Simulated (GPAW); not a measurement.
**Geometry or basis: what sets the conductance of a Fe chain with two Cu atoms in line**

How well does a Fe chain with two Cu atoms in line conduct once its atoms have relaxed, and how much do cheaper levels lose?

Main program and level: GPAW 26.7.0; GPAW LCAO, PAW setups; relaxation of the junction within the symmetry of its start, lead ends held, in the first sound run; inputs show where later runs differ.

### Step 1. The structure

The cell holds 14 atoms: 12 Fe and 2 Cu. Its edges and angles: a = 9.000 Å, b = 9.000 Å, c = 31.707 Å, α = 90.0°, β = 90.0°, γ = 90.0°. Regions: left lead, 6 atoms (6 Fe); channel, 2 atoms (2 Cu); right lead, 6 atoms (6 Fe). Vacuum lies along a and b. The structure is stacked along c, and the current runs across the ab planes.

### Step 2. Relaxation

Transmission follows bond lengths closely, so the atoms between the held lead ends are relaxed first, within whatever symmetry the start has.

run.py

```python
import json
from ase import Atoms
from ase.constraints import FixAtoms
from ase.optimize import BFGS
from gpaw import GPAW, FermiDirac

device = Atoms(
    ['Fe', 'Fe', 'Fe', 'Fe', 'Fe', 'Fe', 'Cu', 'Cu', 'Fe', 'Fe', 'Fe', 'Fe', 'Fe', 'Fe'],
    positions=[
        [4.50000, 4.50000, 1.13000],
        [4.50000, 4.50000, 3.39000],
        [4.50000, 4.50000, 5.65000],
        [4.50000, 4.50000, 7.91000],
        [4.50000, 4.50000, 10.17000],
        [4.50000, 4.50000, 12.43000],
        [4.50000, 4.50000, 14.70370],
        [4.50000, 4.50000, 17.00370],
        [4.50000, 4.50000, 19.27740],
        [4.50000, 4.50000, 21.53740],
        [4.50000, 4.50000, 23.79740],
        [4.50000, 4.50000, 26.05740],
        [4.50000, 4.50000, 28.31740],
        [4.50000, 4.50000, 30.57740]],
    cell=[[9.0, 0.0, 0.0], [0.0, 9.0, 0.0], [0.0, 0.0, 31.7074]],
    pbc=True,
    magmoms=[3.0, 3.0, 3.0, 3.0, 3.0, 3.0, 0.0, 0.0, 3.0, 3.0, 3.0, 3.0, 3.0, 3.0])

device.set_constraint(FixAtoms([0, 1, 2, 3, 4, 9, 10, 11, 12, 13]))
device.calc = GPAW(mode='lcao', basis='dzp', xc='PBE', h=0.18,
                   kpts={'size': (1, 1, 3), 'gamma': True},
                   symmetry={'tolerance': 1e-3, 'extra_ids': [1, 1, 1, 1, 1, 0, 0, 0, 0, 1, 1, 1, 1, 1]},
                   occupations=FermiDirac(0.1), maxiter=250,
                   mixer=dict(beta=0.05, nmaxold=8, weight=100.0),
                   convergence=dict(density=0.0001), txt='relax.txt')
path = []
opt = BFGS(device, maxstep=0.15)
opt.attach(lambda: path.append((device.get_potential_energy(), device.positions.tolist(), device.get_forces().tolist())))
relaxed = bool(opt.run(fmax=0.05, steps=50))
json.dump(dict(relaxed=relaxed, path=path, positions=device.positions.tolist(), moments=device.get_magnetic_moments().tolist(),
               forces=device.get_forces(apply_constraint=False).tolist()), open('result.json', 'w'))
```

Launch:

```bash
OMP_NUM_THREADS=1 OPENBLAS_NUM_THREADS=1 python run.py
```

The log of the run:

```text
Step          Energy          fmax
BFGS:    0      -60.718060        0.589158
BFGS:    1      -60.727741        0.467560
BFGS:    2      -60.743949        0.181210
BFGS:    3      -60.745394        0.176534
BFGS:    4      -60.747222        0.099540
BFGS:    5      -60.747742        0.023771
```

Elapsed: 13 min, on 1 thread of Arm Neoverse V1, shared host; peak memory 1.7 GiB.

The steps of the relaxation:

| step | energy less that of the first step (eV) | largest force (eV/Å) |
| --- | --- | --- |
| 1 | 0.0000 | 0.5892 |
| 2 | -0.0119 | 0.4676 |
| 3 | -0.0349 | 0.1812 |
| 4 | -0.0377 | 0.1765 |
| 5 | -0.0412 | 0.0995 |
| 6 | -0.0420 | 0.0238 |

The atoms that moved most (Å):

| atom | dx | dy | dz | length |
| --- | --- | --- | --- | --- |
| Fe6 | 0.000 | 0.000 | -0.053 | 0.053 |
| Fe9 | 0.000 | 0.000 | 0.053 | 0.053 |

Final coordinates:

```cif
data_structure
_symmetry_space_group_name_H-M 'P 1'
_symmetry_Int_Tables_number 1
_cell_length_a 9.0000
_cell_length_b 9.0000
_cell_length_c 31.7074
_cell_angle_alpha 90.000
_cell_angle_beta 90.000
_cell_angle_gamma 90.000
_cell_volume 2568.30
loop_
_atom_site_label
_atom_site_type_symbol
_atom_site_fract_x
_atom_site_fract_y
_atom_site_fract_z
_atom_site_occupancy
Fe1 Fe 0.50000 0.50000 0.03564 1
Fe2 Fe 0.50000 0.50000 0.10692 1
Fe3 Fe 0.50000 0.50000 0.17819 1
Fe4 Fe 0.50000 0.50000 0.24947 1
Fe5 Fe 0.50000 0.50000 0.32075 1
Fe6 Fe 0.50000 0.50000 0.39035 1
Cu7 Cu 0.50000 0.50000 0.46357 1
Cu8 Cu 0.50000 0.50000 0.53643 1
Fe9 Fe 0.50000 0.50000 0.60965 1
Fe10 Fe 0.50000 0.50000 0.67925 1
Fe11 Fe 0.50000 0.50000 0.75053 1
Fe12 Fe 0.50000 0.50000 0.82181 1
Fe13 Fe 0.50000 0.50000 0.89308 1
Fe14 Fe 0.50000 0.50000 0.96436 1
```

This step gave:

- sum of the site moments: 37.64 μB

Site moment by atom:

| atom | site moment (μB) |
| --- | --- |
| Fe1 | 3.10 |
| Fe2 | 3.10 |
| Fe3 | 3.09 |
| Fe4 | 3.11 |
| Fe5 | 3.07 |
| Fe6 | 3.19 |
| Cu7 | 0.15 |
| Cu8 | 0.15 |
| Fe9 | 3.19 |
| Fe10 | 3.07 |
| Fe11 | 3.11 |
| Fe12 | 3.09 |
| Fe13 | 3.10 |
| Fe14 | 3.10 |

The relaxation lowered the energy of the cell by 0.0420 eV (energies extrapolated to zero smearing; the optimiser's log prints free energies). The largest force left on a free atom is 0.024 eV/Å.

### Step 3. Double-zeta polarised basis

The script solves lead and junction separately, takes H and S in the orbital basis, and joins semi-infinite leads through their self-energies; the dzp basis is the working standard.

This step: GPAW LCAO, PAW setups; Landauer transmission from Green's functions with principal layers (ASE), zero bias (GPAW 26.7.0).

run.py

```python
import json
import numpy as np
from ase import Atoms
from ase.transport.calculators import TransportCalculator
from gpaw import GPAW, FermiDirac
from gpaw.lcao.tools import get_lcao_hamiltonian
from scipy.linalg import eigh

# The junction with lead layers at both ends, along the third cell vector
device = Atoms(
    ['Fe', 'Fe', 'Fe', 'Fe', 'Fe', 'Fe', 'Cu', 'Cu', 'Fe', 'Fe', 'Fe', 'Fe', 'Fe', 'Fe'],
    positions=[
        [4.50000, 4.50000, 1.13000],
        [4.50000, 4.50000, 3.39000],
        [4.50000, 4.50000, 5.65000],
        [4.50000, 4.50000, 7.91000],
        [4.50000, 4.50000, 10.17000],
        [4.50000, 4.50000, 12.37700],
        [4.50000, 4.50000, 14.69872],
        [4.50000, 4.50000, 17.00868],
        [4.50000, 4.50000, 19.33040],
        [4.50000, 4.50000, 21.53740],
        [4.50000, 4.50000, 23.79740],
        [4.50000, 4.50000, 26.05740],
        [4.50000, 4.50000, 28.31740],
        [4.50000, 4.50000, 30.57740]],
    cell=[[9.0, 0.0, 0.0], [0.0, 9.0, 0.0], [0.0, 0.0, 31.7074]],
    pbc=True,
    magmoms=[3.0, 3.0, 3.0, 3.0, 3.0, 3.0, 0.0, 0.0, 3.0, 3.0, 3.0, 3.0, 3.0, 3.0])

# One principal layer of the lead: the first 3 atoms of the device
lead = Atoms(
    ['Fe', 'Fe', 'Fe'],
    positions=[
        [4.50000, 4.50000, 1.13000],
        [4.50000, 4.50000, 3.39000],
        [4.50000, 4.50000, 5.65000]],
    cell=[[9.0, 0.0, 0.0], [0.0, 9.0, 0.0], [0.0, 0.0, 6.78]],
    pbc=True,
    magmoms=[3.0, 3.0, 3.0])

settings = dict(mode='lcao', basis='dzp', xc='PBE', h=0.18,
                occupations=FermiDirac(0.1), maxiter=250,
                mixer=dict(beta=0.05, nmaxold=8, weight=100.0),
                convergence=dict(density=0.0001))
energies = np.arange(-2, 2 + 1e-9, 0.025)
eta = 0.0001
n1, n2 = 1, 1
# k and -k transmit alike, so half of the mesh across the current serves
mesh = [(i, j) for i in range(n1) for j in range(n2) if (i, j) <= (-i % n1, -j % n2)]
weights = np.array([1 if (i, j) == (-i % n1, -j % n2) else 2 for i, j in mesh]) / (n1 * n2)

# [... helper functions left out ...]
fermi_lead = ground_state(lead, (1, 1, 17), 'lead.txt')
fermi_device = ground_state(device, (1, 1, 3), 'device.txt')
# [... loop over the mesh left out, but for ...]
        # Shift the lead onto the potential of the device's first layer
        shift = ((H[:, 0, 0] - H0[:, 0, 0]) / S0[0, 0]).real.mean()
# [...]
kT = 8.617333e-5 * 300
bias = [0.1, 0.2, 0.5, 1.0, 1.5, 2.0]
# [... integrals and printing left out ...]
```

The log of the run:

```text
basis functions: device 210, principal layer 45
Fermi level: lead -1.7343 eV, device -1.9801 eV; lead shifted by 0.0119 eV
largest coupling past the next layer 5.77e-05 eV, largest misfit of the first layer 0.116 eV
  E-E_F (eV)   T up        T down      channels up  channels down
    -2.000    1.6277e+00  9.7180e-01    4.0000    1.0000
    -1.975    1.7699e+00  9.7126e-01    4.0000    1.0000
    -1.950    1.9356e+00  9.7051e-01    4.0000    1.0000
    -1.925    2.1212e+00  9.6951e-01    4.0000    1.0000
    -1.900    2.3177e+00  9.6817e-01    4.0000    1.0000
    -1.875    2.5158e+00  9.6640e-01    4.0000    1.0000
    -1.850    2.6974e+00  9.6407e-01    4.0000    1.0000
    -1.825    2.8499e+00  9.6098e-01    4.0000    1.0000
    -1.800    2.9646e+00  9.5686e-01    4.0000    1.0000
    -1.775    3.0390e+00  9.5129e-01    4.0000    1.0000
    -1.750    3.0777e+00  9.4362e-01    4.0000    1.0000
    -1.725    3.0884e+00  9.3281e-01    4.0000    1.0000
    -1.700    3.0803e+00  9.1712e-01    4.0000    1.0000
    -1.675    3.0620e+00  8.9351e-01    4.0000    1.0000
    -1.650    3.0404e+00  8.5642e-01    4.0000    1.0000
    -1.625    3.0205e+00  7.9532e-01    4.0000    1.0000
[...]
1.825    9.9778e-01  9.7079e-01    1.0000    3.0000
     1.850    9.9777e-01  9.6893e-01    1.0000    3.0000
     1.875    9.9776e-01  9.6733e-01    1.0000    3.0000
     1.900    9.9775e-01  9.6595e-01    1.0000    3.0000
     1.925    9.9774e-01  9.6501e-01    1.0000    1.0000
     1.950    9.9772e-01  9.6469e-01    1.0000    1.0000
     1.975    9.9771e-01  9.6453e-01    1.0000    1.0000
     2.000    9.9769e-01  9.6452e-01    1.0000    1.0000
conductance at 300 K: 1.0249 G0 a cell; thermopower 0.9922 uV/K
current from the zero-bias T(E) at 0.1 V: 7.9425 uA
current from the zero-bias T(E) at 0.2 V: 15.893 uA
current from the zero-bias T(E) at 0.5 V: 39.867 uA
current from the zero-bias T(E) at 1.0 V: 80.567 uA
current from the zero-bias T(E) at 1.5 V: 122.9 uA
current from the zero-bias T(E) at 2.0 V: 165.91 uA
```

It took 7.2 min on 1 thread; peak memory 1.8 GiB.

Numbers from this step:

| Property | Result |
| --- | --- |
| conductance | 1.025 G₀ |
| largest coupling past the next principal layer | 5.77e-5 eV |
| largest misfit of the first principal layer | 0.1158 eV |
| shift that aligns the lead | 0.01190 eV |
| basis functions of the junction | 210 |
| basis functions of a principal layer | 45 |
| transmission at the Fermi level, spin up | 0.9968 |
| lead channels, spin up | 1 |
| transmission at the Fermi level, spin down | 1.052 |
| lead channels, spin down | 4 |

Each spin. Table of transmission, zone mean by energy, zero at the Fermi level:

| energy (eV) | T, spin up | T, spin down |
| --- | --- | --- |
| -2.000 | 1.63 | 0.972 |
| -1.900 | 2.32 | 0.968 |
| -1.800 | 2.96 | 0.957 |
| -1.700 | 3.08 | 0.917 |
| -1.600 | 3.01 | 0.690 |
| -1.500 | 3.01 | 0.0793 |
| -1.400 | 3.08 | 0.676 |
| -1.350 | 3.11 | 0.739 |
| -1.300 | 3.08 | 0.740 |
| -1.225 | 2.59 | 1.54 |
| -1.200 | 1.71 | 1.51 |
| -1.100 | 0.856 | 1.16 |
| -1.000 | 0.559 | 1.79 |
| -0.975 | 0.131 | 1.80 |
| -0.900 | 0.860 | 1.74 |
| -0.800 | 0.975 | 1.59 |
| -0.700 | 0.988 | 1.46 |
| -0.600 | 0.991 | 1.36 |
| -0.500 | 0.994 | 1.28 |
| -0.400 | 0.994 | 1.22 |
| -0.300 | 0.995 | 1.17 |
| -0.200 | 0.996 | 1.12 |
| -0.100 | 0.996 | 1.08 |
| 0.000 | 0.997 | 1.05 |
| 0.100 | 0.997 | 1.03 |
| 0.200 | 0.997 | 1.01 |
| 0.300 | 0.998 | 1.00 |
| 0.400 | 0.998 | 0.998 |
| 0.500 | 0.998 | 0.995 |
| 0.600 | 0.998 | 0.994 |
| 0.700 | 0.998 | 0.994 |
| 0.800 | 0.998 | 0.994 |
| 0.900 | 0.998 | 0.994 |
| 1.000 | 0.998 | 0.995 |
| 1.100 | 0.998 | 0.996 |
| 1.200 | 0.998 | 0.998 |
| 1.300 | 0.998 | 1.00 |
| 1.400 | 0.998 | 1.01 |
| 1.500 | 0.998 | 0.995 |
| 1.600 | 0.998 | 1.00 |
| 1.700 | 0.998 | 0.985 |
| 1.800 | 0.998 | 0.973 |
| 1.900 | 0.998 | 0.966 |
| 2.000 | 0.998 | 0.965 |

Crossings of the lead's bands, unfolded to its shortest repeat. Table of open channels, zone mean by energy, zero at the Fermi level:

| energy (eV) | channels, spin up | channels, spin down |
| --- | --- | --- |
| -2.000 | 4 | 1 |
| -1.900 | 4 | 1 |
| -1.800 | 4 | 1 |
| -1.700 | 4 | 1 |
| -1.600 | 4 | 1 |
| -1.500 | 4 | 1 |
| -1.400 | 4 | 1 |
| -1.300 | 4 | 1 |
| -1.200 | 3 | 3 |
| -1.100 | 1 | 3 |
| -1.000 | 1 | 4 |
| -0.900 | 1 | 4 |
| -0.800 | 1 | 4 |
| -0.700 | 1 | 4 |
| -0.600 | 1 | 4 |
| -0.500 | 1 | 4 |
| -0.400 | 1 | 4 |
| -0.300 | 1 | 4 |
| -0.200 | 1 | 4 |
| -0.100 | 1 | 4 |
| 0.000 | 1 | 4 |
| 0.100 | 1 | 6 |
| 0.200 | 1 | 6 |
| 0.300 | 1 | 6 |
| 0.400 | 1 | 6 |
| 0.500 | 1 | 6 |
| 0.600 | 1 | 6 |
| 0.700 | 1 | 6 |
| 0.800 | 1 | 4 |
| 0.900 | 1 | 4 |
| 1.000 | 1 | 4 |
| 1.100 | 1 | 4 |
| 1.200 | 1 | 4 |
| 1.300 | 1 | 4 |
| 1.400 | 1 | 4 |
| 1.500 | 1 | 4 |
| 1.600 | 1 | 3 |
| 1.700 | 1 | 3 |
| 1.800 | 1 | 3 |
| 1.900 | 1 | 3 |
| 2.000 | 1 | 1 |

Not self-consistent under bias; the bias window is split evenly. Current through one cell, from the zero-bias transmission against bias:

| bias (V) | current through one cell, from the zero-bias transmission (μA) |
| --- | --- |
| 0.100 | 7.94 |
| 0.200 | 15.9 |
| 0.500 | 39.9 |
| 1.000 | 80.6 |
| 1.500 | 123 |
| 2.000 | 166 |

Transmission of the three most open eigenchannels against energy, zero at the Fermi level:

| energy (eV) | channel 1 up | channel 2 up | channel 3 up | channel 1 down | channel 2 down | channel 3 down |
| --- | --- | --- | --- | --- | --- | --- |
| -2.000 | 0.987 | 0.310 | 0.310 | 0.972 | 0 | 0 |
| -1.800 | 0.973 | 0.955 | 0.955 | 0.957 | 0 | 0 |
| -1.600 | 0.931 | 0.870 | 0.870 | 0.690 | 0 | 0 |
| -1.400 | 0.866 | 0.765 | 0.727 | 0.676 | 3.2e-12 | 3.2e-12 |
| -1.200 | 0.609 | 0.551 | 0.551 | 0.520 | 0.495 | 0.495 |
| -1.000 | 0.559 | 9.8e-11 | 9.8e-11 | 0.945 | 0.417 | 0.417 |
| -0.800 | 0.975 | 0 | 0 | 0.999 | 0.253 | 0.253 |
| -0.600 | 0.991 | 0 | 0 | 0.996 | 0.147 | 0.147 |
| -0.400 | 0.994 | 0 | 0 | 0.989 | 0.0974 | 0.0974 |
| -0.200 | 0.996 | 0 | 0 | 0.979 | 0.0621 | 0.0621 |
| 0.000 | 0.997 | 0 | 0 | 0.971 | 0.0352 | 0.0352 |
| 0.200 | 0.997 | 0 | 0 | 0.969 | 0.0200 | 0.0200 |
| 0.400 | 0.998 | 0 | 0 | 0.970 | 0.0128 | 0.0128 |
| 0.600 | 0.998 | 0 | 0 | 0.974 | 0.00950 | 0.00950 |
| 0.800 | 0.998 | 0 | 0 | 0.978 | 0.00784 | 0.00784 |
| 1.000 | 0.998 | 0 | 0 | 0.981 | 0.00671 | 0.00671 |
| 1.200 | 0.998 | 0 | 0 | 0.986 | 0.00561 | 0.00561 |
| 1.400 | 0.998 | 0 | 0 | 0.997 | 0.00446 | 0.00446 |
| 1.600 | 0.998 | 0 | 0 | 0.997 | 0.00320 | 0.00320 |
| 1.800 | 0.998 | 0 | 0 | 0.970 | 0.00144 | 0.00144 |
| 2.000 | 0.998 | 0 | 0 | 0.965 | 0 | 0 |

Couplings past the next layer reach 5.8e-5 eV, small enough to drop; the matrix elements of the cell's first layer differ from the bulk lead's by up to 0.12 eV. That layer keeps its own values in the calculation, and only beyond it is the lead taken as perfect. The Fermi levels of lead and junction count from different zeros of potential, one for each periodic cell; with both set to zero, the small remaining shift is what aligns them. By hand: G = 1.025 × 77.48 μS = 79.4 μS, a resistance of 12.6 kΩ; at 0.1 V a linear junction would pass 7.94 μA, and the integral over the bias window gives 7.94 μA.

### Step 4. Single-zeta polarised basis

One radial function a shell plus polarisation makes the matrices smaller; the question is what that costs.

run.py: that of step 3 with these lines changed.

```diff
@@ -41,3 +41,3 @@
 
-settings = dict(mode='lcao', basis='dzp', xc='PBE', h=0.18,
+settings = dict(mode='lcao', basis='szp(dzp)', xc='PBE', h=0.18,
                 occupations=FermiDirac(0.1), maxiter=250,
```

The log of the run:

```text
basis functions: device 126, principal layer 27
Fermi level: lead -0.0826 eV, device -0.6065 eV; lead shifted by 0.0099 eV
largest coupling past the next layer 5.85e-05 eV, largest misfit of the first layer 0.047 eV
  E-E_F (eV)   T up        T down      [channel counts left out]
    -2.000    1.5063e+00  9.7860e-01
    -1.975    1.6277e+00  9.7665e-01
    -1.950    1.7764e+00  9.7419e-01
    -1.925    1.9331e+00  9.7099e-01
    -1.900    2.1223e+00  9.6677e-01
    -1.875    2.3231e+00  9.6102e-01
    -1.850    2.5272e+00  9.5295e-01
    -1.825    2.7229e+00  9.4118e-01
    -1.800    2.8991e+00  9.2317e-01
    -1.775    3.0468e+00  8.9393e-01
    -1.750    3.1616e+00  8.4283e-01
    -1.725    3.2436e+00  7.4550e-01
    -1.700    3.2961e+00  5.4718e-01
    -1.675    3.3246e+00  1.9305e-01
    -1.650    3.3343e+00  1.1550e-02
    -1.625    3.3295e+00  3.1690e-01
[...]
1.825    9.9906e-01  8.7164e-01
     1.850    9.9907e-01  8.7209e-01
     1.875    9.9909e-01  8.7223e-01
     1.900    9.9911e-01  8.7197e-01
     1.925    9.9912e-01  8.7131e-01
     1.950    9.9914e-01  8.7038e-01
     1.975    9.9916e-01  8.6942e-01
     2.000    9.9917e-01  8.6873e-01
conductance at 300 K: 1.0431 G0 a cell; thermopower 0.7228 uV/K
current from the zero-bias T(E) at 0.1 V: 8.083 uA
current from the zero-bias T(E) at 0.2 V: 16.17 uA
current from the zero-bias T(E) at 0.5 V: 40.51 uA
current from the zero-bias T(E) at 1.0 V: 81.656 uA
current from the zero-bias T(E) at 1.5 V: 124.51 uA
current from the zero-bias T(E) at 2.0 V: 165.39 uA
```

It took 3 min on 1 thread; peak memory 1.8 GiB.

This step gave:

```
conductance                                    : 1.043 G₀
largest coupling past the next principal layer : 5.85e-5 eV
largest misfit of the first principal layer    : 0.04722 eV
shift that aligns the lead                     : 0.009889 eV
basis functions of the junction                : 126
basis functions of a principal layer           : 27
transmission at the Fermi level, spin up       : 0.9990
transmission at the Fermi level, spin down     : 1.087
```

Each spin. Transmission, zone mean against energy, zero at the Fermi level:

| energy (eV) | T, spin up | T, spin down |
| --- | --- | --- |
| -2.000 | 1.51 | 0.979 |
| -1.800 | 2.90 | 0.923 |
| -1.650 | 3.33 | 0.0116 |
| -1.600 | 3.31 | 0.598 |
| -1.400 | 2.36 | 0.920 |
| -1.275 | 2.37 | 0.849 |
| -1.200 | 2.15 | 0.0801 |
| -1.000 | 0.902 | 1.49 |
| -0.825 | 0.955 | 1.59 |
| -0.800 | 0.968 | 1.59 |
| -0.600 | 0.993 | 1.38 |
| -0.400 | 0.997 | 1.22 |
| -0.200 | 0.998 | 1.14 |
| 0.000 | 0.999 | 1.09 |
| 0.200 | 0.999 | 1.05 |
| 0.400 | 0.999 | 1.03 |
| 0.600 | 0.999 | 1.02 |
| 0.800 | 0.999 | 1.02 |
| 1.000 | 0.999 | 0.0730 |
| 1.200 | 0.999 | 1.02 |
| 1.400 | 0.999 | 0.911 |
| 1.600 | 0.999 | 0.871 |
| 1.800 | 0.999 | 0.871 |
| 2.000 | 0.999 | 0.869 |

Not self-consistent under bias; the bias window is split evenly. Current through one cell, from the zero-bias transmission against bias:

| bias (V) | current through one cell, from the zero-bias transmission (μA) |
| --- | --- |
| 0.100 | 8.08 |
| 0.200 | 16.2 |
| 0.500 | 40.5 |
| 1.000 | 81.7 |
| 1.500 | 125 |
| 2.000 | 165 |

Transmission of the three most open eigenchannels against energy, zero at the Fermi level:

| energy (eV) | channel 1 up | channel 2 up | channel 3 up | channel 1 down | channel 2 down | channel 3 down |
| --- | --- | --- | --- | --- | --- | --- |
| -2.000 | 0.990 | 0.234 | 0.234 | 0.979 | 0 | 0 |
| -1.800 | 0.970 | 0.871 | 0.871 | 0.923 | 0 | 0 |
| -1.600 | 0.936 | 0.917 | 0.917 | 0.598 | 0 | 0 |
| -1.400 | 0.861 | 0.751 | 0.751 | 0.920 | 0 | 0 |
| -1.200 | 0.987 | 0.581 | 0.581 | 0.0801 | 1.6e-9 | 3.9e-11 |
| -1.000 | 0.902 | 3.7e-10 | 3.7e-10 | 0.997 | 0.198 | 0.198 |
| -0.800 | 0.968 | 0 | 0 | 0.983 | 0.249 | 0.249 |
| -0.600 | 0.993 | 0 | 0 | 0.967 | 0.169 | 0.169 |
| -0.400 | 0.997 | 0 | 0 | 0.947 | 0.111 | 0.111 |
| -0.200 | 0.998 | 0 | 0 | 0.947 | 0.0751 | 0.0751 |
| 0.000 | 0.999 | 0 | 0 | 0.977 | 0.0454 | 0.0454 |
| 0.200 | 0.999 | 0 | 0 | 0.991 | 0.0274 | 0.0274 |
| 0.400 | 0.999 | 0 | 0 | 0.994 | 0.0176 | 0.0176 |
| 0.600 | 0.999 | 0 | 0 | 0.994 | 0.0123 | 0.0123 |
| 0.800 | 0.999 | 0 | 0 | 0.998 | 0.00981 | 0.00981 |
| 1.000 | 0.999 | 0 | 0 | 0.0548 | 0.00907 | 0.00907 |
| 1.200 | 0.999 | 0 | 0 | 0.998 | 0.00907 | 0.00907 |
| 1.400 | 0.999 | 0 | 0 | 0.893 | 0.00878 | 0.00878 |
| 1.600 | 0.999 | 0 | 0 | 0.854 | 0.00841 | 0.00841 |
| 1.800 | 0.999 | 0 | 0 | 0.854 | 0.00847 | 0.00847 |
| 2.000 | 0.999 | 0 | 0 | 0.866 | 0.00150 | 0.00150 |

Site moment by atom:

| atom | site moment (μB) |
| --- | --- |
| Fe1 | 3.19 |
| Fe2 | 3.19 |
| Fe3 | 3.19 |
| Fe4 | 3.20 |
| Fe5 | 3.18 |
| Fe6 | 3.29 |
| Cu7 | 0.15 |
| Cu8 | 0.15 |
| Fe9 | 3.29 |
| Fe10 | 3.18 |
| Fe11 | 3.20 |
| Fe12 | 3.19 |
| Fe13 | 3.19 |
| Fe14 | 3.19 |

The conductance, 1.04 G₀, lies 1.8 % above that of the dzp run.

(Continued in part 2 of 2.)

[Logs are printed without paths, hosts, clocks, repeated set-up lines and the standing remarks that a program may print on its own settings, such as how far it seeks lower states.]

[Hosts, paths, dates, database ids (printed as entryN), source tags and the programs' standing remarks are cut or masked in the printed files.]
